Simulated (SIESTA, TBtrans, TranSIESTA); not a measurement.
# Transport through 11 atomic layers of ZnSe(001), Se-terminated, between Ag(100) leads (relaxed at zero bias, lead layers held), part 3 of 4

A study of how the conductance of 11 atomic layers of ZnSe(001), Se-terminated, between Ag(100) leads (relaxed at zero bias, lead layers held) changes with the level of theory. The current runs along the third cell vector; the first and last atoms are layers of the leads.

SIESTA 5.4.2, TranSIESTA 5.4.2 and TBtrans 5.4.2; PBE, numerical atomic orbitals (DZP), PseudoDojo norm-conserving files converted to PSML; other levels are named step by step (the session's first sound run).

So far. Step 3 (One principal layer of the lead): SIESTA lists orbital radii in bohr. The longest on the lead's atoms, 6.90 bohr, is 3.65 Å, so two such orbitals overlap up to 7.30 Å; the nearest atoms of layers two apart are 10.58 Å apart. The projectors of the pseudopotentials let the Hamiltonian reach a little farther than the overlap. Step 4 (Self-consistent junction, 0 V): The open region is not held to a fixed charge; it ends 0.013 electron over neutrality, which is small.

## 5. Transmission at zero bias

This step: PBE, numerical atomic orbitals (DZP), PseudoDojo norm-conserving files converted to PSML; open system by non-equilibrium Green functions (TBtrans 5.4.2).

T(E) comes from the Green function of the saved Hamiltonian with both leads attached, energy by energy.

File TBT.fdf:

```
TS.Voltage 0 eV
%block TBT.k
  12 0 0 0.0
  0 12 0 0.0
  0 0 1 0.0
%endblock TBT.k
%block TBT.Contour.line
  from -0.62 eV to 0.62 eV
  delta 0.04 eV
  method mid-rule
%endblock TBT.Contour.line
TBT.T.Bulk true
TBT.DOS.Gf true
TBT.T.Eig 0
TBT.Elecs.Eta 0.0001 eV
%include DEV.fdf
```

Launch:

```
OMP_NUM_THREADS=1 mpirun -n 4 tbtrans TBT.fdf > dzp.tbt0.out
```

Log:

```text
[set-up: chosen lines alone; mixer, timer, moment and ruler lines and repeats of a warning are left out throughout]
                           *  WELCOME TO TBtrans  *
reinit: Reading from file TBT.fdf
reinit: System Label: DEV
tbt: Number of transport k-points = 74
tbt: Electronic temperature (reference)             =  300.0000 K
tbt: No applied bias
tbt:           >> Electrodes <<
tbt: >> Left
tbt:   Chemical shift                               =    0.000000 eV
tbt:   Electronic temperature                       =  300.000000 K
tbt:   Electrode self-energy imaginary Eta          =  0.1000E-03 eV
tbt: >> Right
tbt:   Chemical shift                               =    0.000000 eV
tbt:   Electronic temperature                       =  300.000000 K
tbt:   Electrode self-energy imaginary Eta          =  0.1000E-03 eV
ts:              >> TBtrans contour <<
 Left principal cell is perfect!
 Right principal cell is perfect!
Region (21): [A]-device
  [ 9 -- 29 ]
  [ 1 -- 8 ]
  [ 9 -- 14 ]
  [ 30 -- 37 ]
  [ 23 -- 29 ]
Region (5): [TRI] device region
tbt: [memory] sum of electrode and sparse: 11.975 MB
tbt: Estimated file size of DEV.TBT.nc: 6.135 MB
[...]
Currents (ensure entire Fermi function window):
Left -> Right, V [V] / I [A]:  0.00000     V /  0.00000     A
Left -> Right, V [V] / P [W]:  0.00000     V /  0.00000     W
```

Run time: 3.3 min. Hardware: 4 MPI ranks of Arm Neoverse V2, shared host; peak memory 0.23 GiB.

Numbers from this step:

- transmission at the Fermi level: 0.002059
- open channels of the lead: 1.840
- conductance: 0.002072 G₀
- conductance per area: 9.32e11 S/m²
- thermopower: -6.447 μV/K

One spin. The transmission by energy, zero at the Fermi level:

```
energy (eV)  transmission
     -0.600       0.00293
     -0.560       0.00255
     -0.520       0.00237
     -0.480       0.00223
     -0.440       0.00213
     -0.400       0.00205
     -0.360       0.00198
     -0.320       0.00194
     -0.280       0.00191
     -0.240       0.00189
     -0.200       0.00188
     -0.160       0.00189
     -0.120       0.00191
     -0.080       0.00195
     -0.040       0.00200
      0.000       0.00206
      0.040       0.00214
      0.080       0.00224
      0.120       0.00236
      0.160       0.00250
      0.200       0.00267
      0.240       0.00288
      0.280       0.00312
      0.320       0.00341
      0.360       0.00376
      0.400       0.00417
      0.440       0.00466
      0.480       0.00524
      0.520       0.00593
      0.560       0.00674
      0.600       0.00769
```

At the mean Fermi level; k in fractions of b1, b2. Transmission by k, the first 40 of 74 rows:

```
      k1       k2    weight         t
 -0.4167        0   0.01389  0.002577
 -0.3333        0   0.01389  0.002244
   -0.25        0   0.01389  0.001904
 -0.1667        0   0.01389   3.43e-4
-0.08333        0   0.01389   0.01858
       0        0  0.006944    0.1622
     0.5        0  0.006944  0.002999
 -0.4167  0.08333   0.01389   7.07e-4
 -0.3333  0.08333   0.01389   6.24e-4
   -0.25  0.08333   0.01389   5.46e-4
 -0.1667  0.08333   0.01389   2.34e-4
-0.08333  0.08333   0.01389  0.001242
       0  0.08333   0.01389   0.01858
 0.08333  0.08333   0.01389  0.001242
  0.1667  0.08333   0.01389   2.34e-4
    0.25  0.08333   0.01389   5.46e-4
  0.3333  0.08333   0.01389   6.24e-4
  0.4167  0.08333   0.01389   7.07e-4
     0.5  0.08333   0.01389   7.49e-4
 -0.4167   0.1667   0.01389   2.64e-6
 -0.3333   0.1667   0.01389   9.24e-6
   -0.25   0.1667   0.01389   1.44e-5
 -0.1667   0.1667   0.01389   7.56e-6
-0.08333   0.1667   0.01389   2.36e-4
       0   0.1667   0.01389   3.47e-4
 0.08333   0.1667   0.01389   2.36e-4
  0.1667   0.1667   0.01389   7.56e-6
    0.25   0.1667   0.01389   1.44e-5
  0.3333   0.1667   0.01389   9.24e-6
  0.4167   0.1667   0.01389   2.64e-6
     0.5   0.1667   0.01389   1.86e-8
 -0.4167     0.25   0.01389   5.67e-6
 -0.3333     0.25   0.01389   2.85e-6
   -0.25     0.25   0.01389   6.86e-8
 -0.1667     0.25   0.01389   1.45e-5
-0.08333     0.25   0.01389   5.73e-4
       0     0.25   0.01389  0.001995
 0.08333     0.25   0.01389   5.73e-4
  0.1667     0.25   0.01389   1.45e-5
    0.25     0.25   0.01389   6.86e-8
```

Mulliken DOS an atom, one spin over height of the atomic layer and energy from the Fermi level.

Ten even steps from '_' (0.001 states/eV) to '@' (0.202 states/eV), each cell a mean:
```
++==--..______________..--==++**
++==--..______________..--==++**
++==--..______________..--++**++
**==--..______________..--==**##
**++--..______________..--==**%%
++==--..______________..--==++**
++==--..______________..--==++++
++==--..______________..--==++++
++==--..______________..--==++++
++==--..______________..--==****
**==--..________________--==****
**==--__________________--==****
**==--__________________--==****
**==--__________________====**++
++====__________________====**++
++====__________________====**++
**====__________________==++####
**====__..__________..__==++####
++====__..__________..__====****
++====__..__________..__++==++++
++==++__..__________..__++==++++
++++%%....__________....@@++++++
```
Columns: height of the atomic layer (Å) from 9.32 to 33.2 (not evenly spaced); rows upwards: energy from the Fermi level (eV) from -0.6 to 0.6.

One spin. Table of open channels of the lead by energy, zero at the Fermi level:

```
energy (eV)  open channels of the lead
     -0.600                       1.67
     -0.560                       1.70
     -0.480                       1.76
     -0.440                       1.76
     -0.360                       1.81
     -0.320                       1.81
     -0.240                       1.78
     -0.200                       1.84
     -0.160                       1.84
     -0.080                       1.84
     -0.040                       1.84
      0.000                       1.84
      0.040                       1.84
      0.080                       1.84
      0.160                       1.78
      0.200                       1.81
      0.240                       1.87
      0.320                       1.92
      0.360                       1.98
      0.440                       1.87
      0.480                       1.87
      0.560                       1.92
      0.600                       1.92
```

One spin; device region. Density of states, device against energy, zero at the Fermi level; read off at these points:

```
energy (eV)  density of states, device (states/eV)
     -0.600                                   1.62
     -0.560                                   1.43
     -0.480                                   1.43
     -0.440                                   1.45
     -0.360                                   1.55
     -0.320                                   1.56
     -0.240                                   1.38
     -0.200                                   1.38
     -0.160                                   1.39
     -0.080                                   1.40
     -0.040                                   1.40
      0.000                                   1.40
      0.040                                   1.40
      0.080                                   1.39
      0.160                                   1.29
      0.200                                   1.29
      0.240                                   1.31
      0.320                                   1.38
      0.360                                   1.45
      0.400                                   1.68
      0.440                                   1.28
      0.480                                   1.37
      0.560                                   1.38
      0.600                                   1.37
```

The conductance is 0.00207 G0. The thermopower is negative, since T(E) rises through the Fermi level. A single transverse k-point gives 55 % of T at the Fermi level, so the value hangs on the mesh. By hand: With G0 = 2e²/h = 77.48 µS, G = 0.00207 × 77.48 µS = 0.161 µS, a resistance of 6.23 MΩ a cell. Mott's formula S = −(π²k²T/3e) d ln T/dE has the factor 7.33 µV/K × eV at 300 K; T(−0.05 eV) = 0.001984 and T(+0.05 eV) = 0.002163 give a slope of 0.866 per eV and S ≈ -6.35 µV/K, against -6.45 from the full integral. Per area that is a resistance of 1.07 Ω µm². The largest transmission lies at normal incidence, 0.16.

## 6. The junction at zero bias, case periodic cell

This step: PBE, numerical atomic orbitals (DZP), PseudoDojo norm-conserving files converted to PSML; periodic run of the junction (SIESTA 5.4.2).

Changed here: periodic cell. A periodic run needs no contour and no self-energies in its cycle; at zero bias it agrees with the open one where the leads screen well.

File DEV.fdf:

```
SystemLabel DEV
NumberOfAtoms 37
NumberOfSpecies 3
%block ChemicalSpeciesLabel
  1 47 Ag
  2 34 Se
  3 30 Zn
%endblock ChemicalSpeciesLabel
LatticeConstant 1.0 Ang
%block LatticeVectors
  4.150000 0.000000 0.000000
  0.000000 4.150000 0.000000
  0.000000 0.000000 42.507893
%endblock LatticeVectors
AtomicCoordinatesFormat Ang
%block AtomicCoordinatesAndAtomicSpecies
  0.000000 0.000000 1.037500 1
  2.075000 2.075000 1.037500 1
  2.075000 0.000000 3.112500 1
  0.000000 2.075000 3.112500 1
  0.000000 0.000000 5.187500 1
  2.075000 2.075000 5.187500 1
  2.075000 0.000000 7.262500 1
  0.000000 2.075000 7.262500 1
  0.000000 0.000000 9.324841 1
  2.075000 2.075000 9.309007 1
  2.075000 -0.000000 11.263598 1
  0.000000 2.075000 11.439461 1
  0.000000 0.000000 13.237017 2
  2.075000 0.000001 14.660829 3
  2.075000 2.075000 16.043939 2
  0.000000 2.075000 17.428669 3
  -0.000001 -0.000000 18.817279 2
  2.075001 -0.000000 20.217847 3
  2.075000 2.075000 21.617906 2
  -0.000000 2.075000 23.004498 3
  0.000000 -0.000000 24.389307 2
  2.074998 -0.000000 25.769529 3
  2.075000 2.074999 27.196495 2
  2.075000 -0.000000 29.170464 1
  0.000000 2.075000 28.995226 1
  0.000000 0.000000 31.130854 1
  2.075000 2.075000 31.115760 1
  2.075004 -0.000004 33.193259 1
  0.000000 2.075000 33.192553 1
  0.000000 0.000000 35.245393 1
  2.075000 2.075000 35.245393 1
  2.075000 0.000000 37.320393 1
  0.000000 2.075000 37.320393 1
  0.000000 0.000000 39.395393 1
  2.075000 2.075000 39.395393 1
  2.075000 0.000000 41.470393 1
  0.000000 2.075000 41.470393 1
%endblock AtomicCoordinatesAndAtomicSpecies
XC.Functional GGA
XC.Authors PBE
PAO.BasisSize DZP
PAO.EnergyShift 0.01 Ry
PAO.SplitNorm 0.15
Mesh.Cutoff 300 Ry
ElectronicTemperature 300 K
Spin non-polarized
MaxSCFIterations 200
SCF.MustConverge true
SCF.DM.Tolerance 0.0001
SCF.H.Tolerance 0.001 eV
SCF.Mixer.Method Pulay
SCF.Mixer.Weight 0.05
SCF.Mixer.History 10
WriteMullikenPop 1
%block kgrid.MonkhorstPack
  6 0 0 0.0
  0 6 0 0.0
  0 0 2 0.0
%endblock kgrid.MonkhorstPack
%block TS.Elecs
  Left
  Right
%endblock TS.Elecs
%block TS.Elec.Left
  HS ELEC.TSHS
  DM-init bulk
  chemical-potential Left
  semi-inf-direction -A3
  electrode-position 1
  bulk true
  Eta 0.0001 eV
  Out-of-core true
  tbt.Out-of-core false
%endblock TS.Elec.Left
%block TS.Elec.Right
  HS ELEC.TSHS
  DM-init bulk
  chemical-potential Right
  semi-inf-direction +A3
  electrode-position end -1
  bulk true
  Eta 0.0001 eV
  Out-of-core true
  tbt.Out-of-core false
%endblock TS.Elec.Right
%block TS.ChemPots
  Left
  Right
%endblock TS.ChemPots
%block TS.ChemPot.Left
  mu V/2
  contour.eq
    begin
      C-Left
      T-Left
    end
%endblock TS.ChemPot.Left
%block TS.Contour.C-Left
  part circle
  from -150.0 eV + V/2 to -10 kT + V/2
  points 40
  method g-legendre
%endblock TS.Contour.C-Left
%block TS.Contour.T-Left
  part tail
  from prev to inf
  points 10
  method g-fermi
%endblock TS.Contour.T-Left
%block TS.ChemPot.Right
  mu -V/2
  contour.eq
    begin
      C-Right
      T-Right
    end
%endblock TS.ChemPot.Right
%block TS.Contour.C-Right
  part circle
  from -150.0 eV - V/2 to -10 kT - V/2
  points 40
  method g-legendre
%endblock TS.Contour.C-Right
%block TS.Contour.T-Right
  part tail
  from prev to inf
  points 10
  method g-fermi
%endblock TS.Contour.T-Right
TS.Elecs.Neglect.Principal true
TS.Contours.Eq.Pole 2.5 eV
%block TS.Contours.nEq
  neq
%endblock TS.Contours.nEq
%block TS.Contour.nEq.neq
  part line
  from -|V|/2 - 5 kT to |V|/2 + 5 kT
  delta 0.02 eV
  method mid-rule
%endblock TS.Contour.nEq.neq
Diag.ParallelOverK true
SaveElectrostaticPotential true
DM.UseSaveDM true
SolutionMethod diagon
TS.HS.Save true
```

Launch:

```
OMP_NUM_THREADS=1 mpirun -n 4 siesta DEV.fdf > periodic.scf0.out
```

Log:

```text
[...]
initatomlists: Number of atoms, orbitals, and projectors:     37   697   666
siesta: k-grid: Number of k-points = 46
Attempting to read DM from file... Failed...
InitMesh: MESH = 48 x 48 x 450 = 1036800
[...]
iscf     Eharris(eV)        E_KS(eV)     FreeEng(eV)     dDmax    Ef(eV) dHmax(eV)
[...]
scf:   24  -157866.862573  -157866.862576  -157866.884556  0.000174 -2.288461  0.002534
   scf:   25  -157866.862572  -157866.862574  -157866.884558  0.000124 -2.288636  0.002395
   scf:   26  -157866.862576  -157866.862575  -157866.884559  0.000067 -2.288653  0.001413
   scf:   27  -157866.862575  -157866.862575  -157866.884559  0.000041 -2.288631  0.000978
[...]
SCF Convergence by DM+H criterion
max |DM_out - DM_in|         :     0.0000410266
max |H_out - H_in|      (eV) :     0.0009776965
SCF cycle converged after 27 iterations
siesta:         Total = -157866.862575
siesta:         Fermi =      -2.288631
Job completed
```

It took 7 min on 4 MPI ranks; peak memory 1.4 GiB.

Counted from each run's Fermi level, the end layer's on-site energies lie 0.021 eV from those of the bulk electrode, a small step on average.

## 7. Transmission at zero bias, case periodic cell

This step: PBE, numerical atomic orbitals (DZP), PseudoDojo norm-conserving files converted to PSML; Hamiltonian of the periodic cell between leads' self-energies (TBtrans 5.4.2).

Changes to TBT.fdf since step 5:

```diff
@@ -1,2 +1,3 @@
 TS.Voltage 0 eV
+TBT.HS DEV.TSHS
 %block TBT.k
```

Launch:

```
OMP_NUM_THREADS=1 mpirun -n 4 tbtrans TBT.fdf > periodic.tbt0.out
```

Log:

```text
[set-up: chosen lines alone; mixer, timer, moment and ruler lines and repeats of a warning are left out throughout]
                           *  WELCOME TO TBtrans  *
reinit: Reading from file TBT.fdf
reinit: System Label: DEV
tbt: Number of transport k-points = 74
tbt: Electronic temperature (reference)             =  300.0000 K
tbt: No applied bias
tbt:           >> Electrodes <<
tbt: >> Left
tbt:   Chemical shift                               =    0.000000 eV
tbt:   Electronic temperature                       =  300.000000 K
[...]
tbt:   Electronic temperature                       =  300.000000 K
tbt:   Electrode self-energy imaginary Eta          =  0.1000E-03 eV
ts:              >> TBtrans contour <<
 Left principal cell is perfect!
 Right principal cell is perfect!
Region (21): [A]-device
  [ 9 -- 29 ]
  [ 1 -- 8 ]
  [ 9 -- 14 ]
  [ 30 -- 37 ]
  [ 23 -- 29 ]
Region (5): [TRI] device region
tbt: [memory] sum of electrode and sparse: 11.975 MB
tbt: Estimated file size of DEV.TBT.nc: 6.135 MB
[...]
Currents (ensure entire Fermi function window):
Left -> Right, V [V] / I [A]:  0.00000     V /  0.00000     A
Left -> Right, V [V] / P [W]:  0.00000     V /  0.00000     W
```

Run time: 3.3 min. Hardware: 4 MPI ranks; peak memory 0.23 GiB.

One spin. The transmission by energy, zero at the Fermi level:

```
energy (eV)  transmission
     -0.600       0.00398
     -0.560       0.00303
     -0.520       0.00265
     -0.480       0.00245
     -0.440       0.00230
     -0.400       0.00219
     -0.360       0.00209
     -0.320       0.00202
     -0.280       0.00196
     -0.240       0.00192
     -0.200       0.00189
     -0.160       0.00187
     -0.120       0.00187
     -0.080       0.00188
     -0.040       0.00190
      0.000       0.00194
      0.040       0.00199
      0.080       0.00205
      0.120       0.00213
      0.160       0.00223
      0.200       0.00236
      0.240       0.00251
      0.280       0.00269
      0.320       0.00291
      0.360       0.00317
      0.400       0.00348
      0.440       0.00385
      0.480       0.00430
      0.520       0.00484
      0.560       0.00549
      0.600       0.00626
```

The conductance is 0.00195 G0, 6.0 % under that of the case PBE, DZP. The thermopower is negative, since T(E) rises through the Fermi level. A single transverse k-point gives 53 % of T at the Fermi level, so the value hangs on the mesh. Per area that is a resistance of 1.14 Ω µm².

## 8. Self-consistent junction, 0 V, case basis SZP, periodic cell

This step: PBE, numerical atomic orbitals (SZP), PseudoDojo norm-conserving files converted to PSML; periodic run of the junction (SIESTA 5.4.2).

Changed here: basis SZP, periodic cell. A smaller basis is cheaper as a rule and a larger one more complete; the conductance shows what that is worth. The electrode was run again at this level first.

Changes to DEV.fdf since step 6:

```diff
@@ -56,3 +56,3 @@
 XC.Authors PBE
-PAO.BasisSize DZP
+PAO.BasisSize SZP
 PAO.EnergyShift 0.01 Ry
```

Launch:

```
OMP_NUM_THREADS=1 mpirun -n 4 siesta DEV.fdf > szp.scf0.out
```

Log:

```text
[...]
initatomlists: Number of atoms, orbitals, and projectors:     37   487   666
siesta: k-grid: Number of k-points = 46
Attempting to read DM from file... Failed...
InitMesh: MESH = 48 x 48 x 450 = 1036800
[...]
iscf     Eharris(eV)        E_KS(eV)     FreeEng(eV)     dDmax    Ef(eV) dHmax(eV)
[...]
scf:   23  -157856.431471  -157856.431476  -157856.450892  0.000217 -2.198752  0.003579
   scf:   24  -157856.431475  -157856.431476  -157856.450895  0.000133 -2.198972  0.002193
   scf:   25  -157856.431477  -157856.431476  -157856.450895  0.000028 -2.199048  0.001771
   scf:   26  -157856.431478  -157856.431477  -157856.450896  0.000054 -2.199220  0.000988
[...]
SCF Convergence by DM+H criterion
max |DM_out - DM_in|         :     0.0000542084
max |H_out - H_in|      (eV) :     0.0009881156
SCF cycle converged after 26 iterations
siesta:         Total = -157856.431477
siesta:         Fermi =      -2.199220
Job completed
```

It took 2.7 min on 4 MPI ranks; peak memory 1.2 GiB.

Counted from each run's Fermi level, the end layer's on-site energies lie 0.012 eV from those of the bulk electrode, a small step on average.

## 9. Transmission at zero bias, case basis SZP, periodic cell

This step: PBE, numerical atomic orbitals (SZP), PseudoDojo norm-conserving files converted to PSML; Hamiltonian of the periodic cell between leads' self-energies (TBtrans 5.4.2).

TBT.fdf is that of step 7.

Launch:

```
OMP_NUM_THREADS=1 mpirun -n 4 tbtrans TBT.fdf > szp.tbt0.out
```

Log:

```text
[set-up: chosen lines alone; mixer, timer, moment and ruler lines and repeats of a warning are left out throughout]
                           *  WELCOME TO TBtrans  *
reinit: Reading from file TBT.fdf
reinit: System Label: DEV
tbt: Number of transport k-points = 74
tbt: Electronic temperature (reference)             =  300.0000 K
tbt: No applied bias
tbt:           >> Electrodes <<
tbt: >> Left
tbt:   Chemical shift                               =    0.000000 eV
tbt:   Electronic temperature                       =  300.000000 K
[...]
tbt:   Electronic temperature                       =  300.000000 K
tbt:   Electrode self-energy imaginary Eta          =  0.1000E-03 eV
ts:              >> TBtrans contour <<
 Left principal cell is perfect!
 Right principal cell is perfect!
Region (21): [A]-device
  [ 9 -- 29 ]
  [ 1 -- 8 ]
  [ 9 -- 14 ]
  [ 30 -- 37 ]
  [ 23 -- 29 ]
Region (4): [TRI] device region
tbt: [memory] sum of electrode and sparse: 7.409 MB
tbt: Estimated file size of DEV.TBT.nc: 4.296 MB
[...]
Currents (ensure entire Fermi function window):
Left -> Right, V [V] / I [A]:  0.00000     V /  0.00000     A
Left -> Right, V [V] / P [W]:  0.00000     V /  0.00000     W
```

Elapsed: 67 s, on 4 MPI ranks; peak memory 0.21 GiB.

One spin. The transmission by energy, zero at the Fermi level:

```
energy (eV)  transmission
     -0.600       0.00107
     -0.560        8.8e-4
     -0.480        6.8e-4
     -0.440        6.1e-4
     -0.360        5.1e-4
     -0.320        4.8e-4
     -0.240        4.1e-4
     -0.200        3.9e-4
     -0.160        3.7e-4
     -0.080        3.3e-4
     -0.040        3.2e-4
      0.000        3.1e-4
      0.040        3.0e-4
      0.080        2.9e-4
      0.160        2.8e-4
      0.200        2.7e-4
      0.240        2.7e-4
      0.320        2.6e-4
      0.360        2.6e-4
      0.440        2.7e-4
      0.480        2.7e-4
      0.560        2.8e-4
      0.600        2.9e-4
```

The conductance is 3.1e-4 G0, 0.15 times that of the case PBE, DZP. The thermopower is positive, since T(E) falls through the Fermi level. Per area that is a resistance of 7.20 Ω µm².

(Continued in part 4 of 4.)

[Logs are printed without paths, hosts, clocks, repeated set-up lines and the standing remarks that a program may print on its own settings, such as how far it seeks lower states.]

[Hosts, paths, dates, database ids (printed as entryN), source tags and the programs' standing remarks are cut or masked in the printed files.]

[The hand estimate by Mott's formula is printed only where it lies within 25 % of the full integral.]
